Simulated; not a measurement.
# Ni(111) with 4 thermally displaced layers, 2x2: scattering by thermal displacements, part 2 of 3

Aim: the resistivity of Ni at 800 K from frozen thermal displacements between perfect leads.

unnamed code; plane-wave DFT, PBE, PAW files, collinear spin; ballistic transport by layer matching (Landauer), zero bias; PAW set soft_1.

So far. Step 2 (With 4 displaced layers): Nearest the Fermi level spin up passes 2.41 of 2.49 channels of the lower lead and spin down 4.78 of 7.16.

## Step 3: With 8 displaced layers

Each atom of 8 layers is moved at random, by amounts drawn from a normal law 0.0994 Å wide in each direction from the Debye model (450 K) at 800 K. A fresh draw is used; the growth of the resistance with length is what counts.

System of this step: Ni(111) with 8 thermally displaced layers, 2x2. The cell holds 56 atoms: 56 Ni. Cell: a = 4.984 Å, b = 4.984 Å, c = 28.520 Å, α = 87.5°, β = 92.5°, γ = 120.0°. It derives from Ni. Regions: lead, 24 atoms (24 Ni); scattering region, 32 atoms (32 Ni). The structure is stacked along c, and the current runs across the ab planes.

File input.yaml:

```yaml
crystal:
  lattice:
    - [4.9836885938, 0.0, 0.0]
    - [-2.4918442969, 4.3160009268, 0.0]
    - [-1.2459221485, 0.7193334878, 28.4841528807]
  atoms:
    - { symbol: Ni, position: [0.005952381, 0.994047619, 0.0357142857], spin: 1.0 }
    - { symbol: Ni, position: [0.005952381, 0.494047619, 0.0357142857], spin: 1.0 }
    - { symbol: Ni, position: [0.505952381, 0.994047619, 0.0357142857], spin: 1.0 }
    - { symbol: Ni, position: [0.505952381, 0.494047619, 0.0357142857], spin: 1.0 }
    - { symbol: Ni, position: [0.1845238095, 0.3154761905, 0.1071428571], spin: 1.0 }
    - { symbol: Ni, position: [0.1845238095, 0.8154761905, 0.1071428571], spin: 1.0 }
    - { symbol: Ni, position: [0.6845238095, 0.3154761905, 0.1071428571], spin: 1.0 }
    - { symbol: Ni, position: [0.6845238095, 0.8154761905, 0.1071428571], spin: 1.0 }
    - { symbol: Ni, position: [0.3630952381, 0.1369047619, 0.1785714286], spin: 1.0 }
    - { symbol: Ni, position: [0.3630952381, 0.6369047619, 0.1785714286], spin: 1.0 }
    - { symbol: Ni, position: [0.8630952381, 0.1369047619, 0.1785714286], spin: 1.0 }
    - { symbol: Ni, position: [0.8630952381, 0.6369047619, 0.1785714286], spin: 1.0 }
    - { symbol: Ni, position: [0.0929539112, 0.9884141698, 0.2512471813], spin: 1.0 }
    - { symbol: Ni, position: [0.0178963305, 0.4578489221, 0.2522909572], spin: 1.0 }
    - { symbol: Ni, position: [0.5207694114, 0.9671835312, 0.2515001324], spin: 1.0 }
    - { symbol: Ni, position: [0.5415289661, 0.4314462883, 0.2476907994], spin: 1.0 }
    - { symbol: Ni, position: [0.1990736234, 0.2518080417, 0.3274985936], spin: 1.0 }
    - { symbol: Ni, position: [0.2139846881, 0.7874889345, 0.3205262085], spin: 1.0 }
    - { symbol: Ni, position: [0.7673949812, 0.3098033085, 0.3236388367], spin: 1.0 }
    - { symbol: Ni, position: [0.6772841532, 0.7805625525, 0.3238144901], spin: 1.0 }
    - { symbol: Ni, position: [0.4127784324, 0.0858994645, 0.3992155732], spin: 1.0 }
    - { symbol: Ni, position: [0.3653983758, 0.5854106959, 0.3961202675], spin: 1.0 }
    - { symbol: Ni, position: [0.9229565723, 0.1471987613, 0.3935150346], spin: 1.0 }
    - { symbol: Ni, position: [0.8811974121, 0.593129299, 0.3890492761], spin: 1.0 }
    - { symbol: Ni, position: [0.0594942702, 0.9368002919, 0.4663138588], spin: 1.0 }
    - { symbol: Ni, position: [0.0954945688, 0.4042569714, 0.4701803383], spin: 1.0 }
    - { symbol: Ni, position: [0.5895274807, 0.9591316191, 0.4627753842], spin: 1.0 }
    - { symbol: Ni, position: [0.5661875374, 0.4277720329, 0.4678852651], spin: 1.0 }
    - { symbol: Ni, position: [0.2516409706, 0.231342157, 0.5310337155], spin: 1.0 }
    - { symbol: Ni, position: [0.2343623493, 0.7550494683, 0.5391681727], spin: 1.0 }
    - { symbol: Ni, position: [0.7408111127, 0.2187956881, 0.5387610163], spin: 1.0 }
    - { symbol: Ni, position: [0.7225636319, 0.7272634488, 0.5378815053], spin: 1.0 }
    - { symbol: Ni, position: [0.3937539847, 0.0747131292, 0.6051130549], spin: 1.0 }
    - { symbol: Ni, position: [0.4359492788, 0.5636151212, 0.6078481932], spin: 1.0 }
    - { symbol: Ni, position: [0.9404629405, 0.0471833751, 0.6121017807], spin: 1.0 }
    - { symbol: Ni, position: [0.9594000233, 0.5842310262, 0.6112079835], spin: 1.0 }
    - { symbol: Ni, position: [0.1385684381, 0.9063011204, 0.6788352341], spin: 1.0 }
    - { symbol: Ni, position: [0.0826343929, 0.3842420558, 0.6758859869], spin: 1.0 }
    - { symbol: Ni, position: [0.5873631101, 0.8931879813, 0.6765873125], spin: 1.0 }
    - { symbol: Ni, position: [0.5807001995, 0.3627268519, 0.6795081468], spin: 1.0 }
    - { symbol: Ni, position: [0.314041602, 0.2387994928, 0.7499514408], spin: 1.0 }
    - { symbol: Ni, position: [0.3292640272, 0.7399605039, 0.7540138323], spin: 1.0 }
    - { symbol: Ni, position: [0.758835507, 0.2364341239, 0.7511852013], spin: 1.0 }
    - { symbol: Ni, position: [0.8046166909, 0.7166606025, 0.7513357407], spin: 1.0 }
    - { symbol: Ni, position: [0.4702380952, 0.0297619048, 0.8214285714], spin: 1.0 }
    - { symbol: Ni, position: [0.4702380952, 0.5297619048, 0.8214285714], spin: 1.0 }
    - { symbol: Ni, position: [0.9702380952, 0.0297619048, 0.8214285714], spin: 1.0 }
    - { symbol: Ni, position: [0.9702380952, 0.5297619048, 0.8214285714], spin: 1.0 }
    - { symbol: Ni, position: [0.1488095238, 0.8511904762, 0.8928571429], spin: 1.0 }
    - { symbol: Ni, position: [0.1488095238, 0.3511904762, 0.8928571429], spin: 1.0 }
    - { symbol: Ni, position: [0.6488095238, 0.8511904762, 0.8928571429], spin: 1.0 }
    - { symbol: Ni, position: [0.6488095238, 0.3511904762, 0.8928571429], spin: 1.0 }
    - { symbol: Ni, position: [0.3273809524, 0.1726190476, 0.9642857143], spin: 1.0 }
    - { symbol: Ni, position: [0.3273809524, 0.6726190476, 0.9642857143], spin: 1.0 }
    - { symbol: Ni, position: [0.8273809524, 0.1726190476, 0.9642857143], spin: 1.0 }
    - { symbol: Ni, position: [0.8273809524, 0.6726190476, 0.9642857143], spin: 1.0 }
magnetization:
  spin_polarized: true
kpoints:
  mp_grid: { grid: [5, 5, 1] }
hamiltonian:
  xc: pbe
  pseudopotentials: { kind: paw, paw: { folder: soft_1 } }
scf:
  occupations: { method: fermi_dirac, width: 0.1 }
output:
  transmission:
    leads: [[0, 4]]
    kmesh: [10, 10]
    e_range: [-0.05, 0.05]
    de: 0.05
  write_potential: true
  write_density: true
  volumetric_format: npy
```

Run with:

```
$ dft run input.yaml --threads 4 --pin off --max-ram 15360MiB --backend cpu --events-out ev --progress --plain --runs-dir out
```

Numbers of over 12 decimals in the logs are rounded to 6 here.

The log of the run:

```text
[...]
Crystal: 56 atoms, lattice volume = 612.683 Å³
Basis set: ecut = 420 eV, 11999 PW (Γ)
Bands: 639, of which v1, the nominal top of the filled ones, is band 504 counted from 1 (503 counted from 0)
Symmetry: 1 space group operations
[...]
k-points: 13 of 25 (time reversal used)
[...]
Starting moments: Σ|m| = 56 μB on 56 of 56 sites
[...]
SCF iter  22: F=-327021.354199 eV  HF=-327021.354199 eV  |F-HF|=4.88e-8  |Δ(HF+E_count)|=  2.33e-10  Δρ=1.74e-6 (↑4.08e-7 ↓1.74e-6)  dr2=5.14e-8  dr2_m=2.66e-9  M=36.714 μB ∫|m|=41.478 μB  ethr=1.84e-12  ⟨swp⟩=7.8  Hψ=68988  notcnv=0
SCF 1 converged in 22 iterations: F = -327021.354199 eV  dr2 = 5.14e-8
[...]
transmission: 378 of 3744 steps passed
transmission: 756 of 3744 steps passed
[...]
transmission: 3744 of 3744 steps passed
some or all of what a close reads of its open shells is tried by no SCF: some or all of their fillings by name were not asked, since the model of its bands would take too long in so large a cell. Whether a lower state lies along it is not known (a run that goes on reads the state that it goes on from)
SCF converged after 22 iterations
Magnetization: 36.7139 μB (522.3569 up, 485.6431 down)
Absolute magnetization: 41.5340 μB (∫|ρ↑−ρ↓|, with the PAW one-centre terms)
[...]
Per-site moments (μB) at R_I (Å): [(0.696897, 1.027886), (0.698384, 1.027886), (0.696942, 1.027886), (0.698420, 1.027886), (0.699571, 1.027886), (0.695771, 1.027886), (0.697603, 1.027886), (0.698463, 1.027886), (0.687086, 0.978410), (0.691534, 1.027886), (0.693165, 1.027886), (0.702213, 1.007171), (0.706436, 0.901978), (0.697333, 0.952565), (0.691528, 0.901978), (0.706410, 0.917501), (0.693400, 0.934620), (0.691495,  [...]
Free energy (F): -327021.354199 eV
[...]
Internal energy: -327018.375697 eV  (E = F + TS)
E sigma→0 (E₀):  -327019.864948 eV
Entropy (-TS):   -2.978502 eV (-53.188 meV/atom)
Fermi energy:    17.841217 eV
[...]
--- Band table (eV; the first three rows and the last of 26) ---
  k-point 0 ↑: bands = [... 500 lower, 17.2726, 17.2756, 17.2813, 17.2827, 17.2864, 17.2913, 17.2922, 17.2983, ... 131 higher]
  k-point 1 ↑: bands = [... 500 lower, 17.2154, 17.2198, 17.2248, 17.2314, 17.2417, 17.2546, 17.2736, 17.2828, ... 131 higher]
  k-point 2 ↑: bands = [... 500 lower, 17.2070, 17.2156, 17.2204, 17.2253, 17.2319, 17.2384, 17.2410, 17.2494, ... 131 higher]
  k-point 12 ↓: bands = [... 500 lower, 18.0050, 18.0228, 18.0303, 18.0436, 18.0534, 18.0655, 18.0776, 18.0849, ... 131 higher]
--- Transmission ---
  basis      : 199 plane waves across, 36 finite elements along
  points     : 52, standing for a mesh of 10 x 10
[...]
channels       : 2.490000e0 up, 7.160000e0 down
[...]
junction   : crystal 0 to crystal 0, 0.69 to 27.14 Å
    transmission   : 2.348444e0 up, 3.253899e0 down
[...]
```

It took 19 min on 4 threads of Intel Xeon 6975P-C (Granite Rapids), shared host; peak memory 8.7 GiB.

Numbers from this step:

```
free energy                  : -327021.3542 eV
energy at zero smearing      : -327019.8649 eV
magnetization                : 36.71 μB
absolute magnetization       : 41.53 μB
transmission, spin up        : 2.348
transmission, spin down      : 3.254
step of the lead's potential : 2.3 meV
```

Per spin. Table of transmission, zone mean by energy, zero at the Fermi level:

| energy (eV) | T up | T down |
| --- | --- | --- |
| -0.0500 | 2.35 | 3.05 |
| 0.0000 | 2.35 | 3.25 |
| 0.0500 | 2.36 | 3.19 |

Nearest the Fermi level spin up passes 2.35 of 2.49 channels of the lower lead and spin down 3.25 of 7.16.

(Continued in part 3 of 3.)

[Logs are printed without paths, hosts, clocks, repeated set-up lines and the standing remarks that a program may print on its own settings, such as how far it seeks lower states.]

[Hosts, paths, dates, database ids (printed as entryN), source tags and the programs' standing remarks are cut or masked in the printed files.]
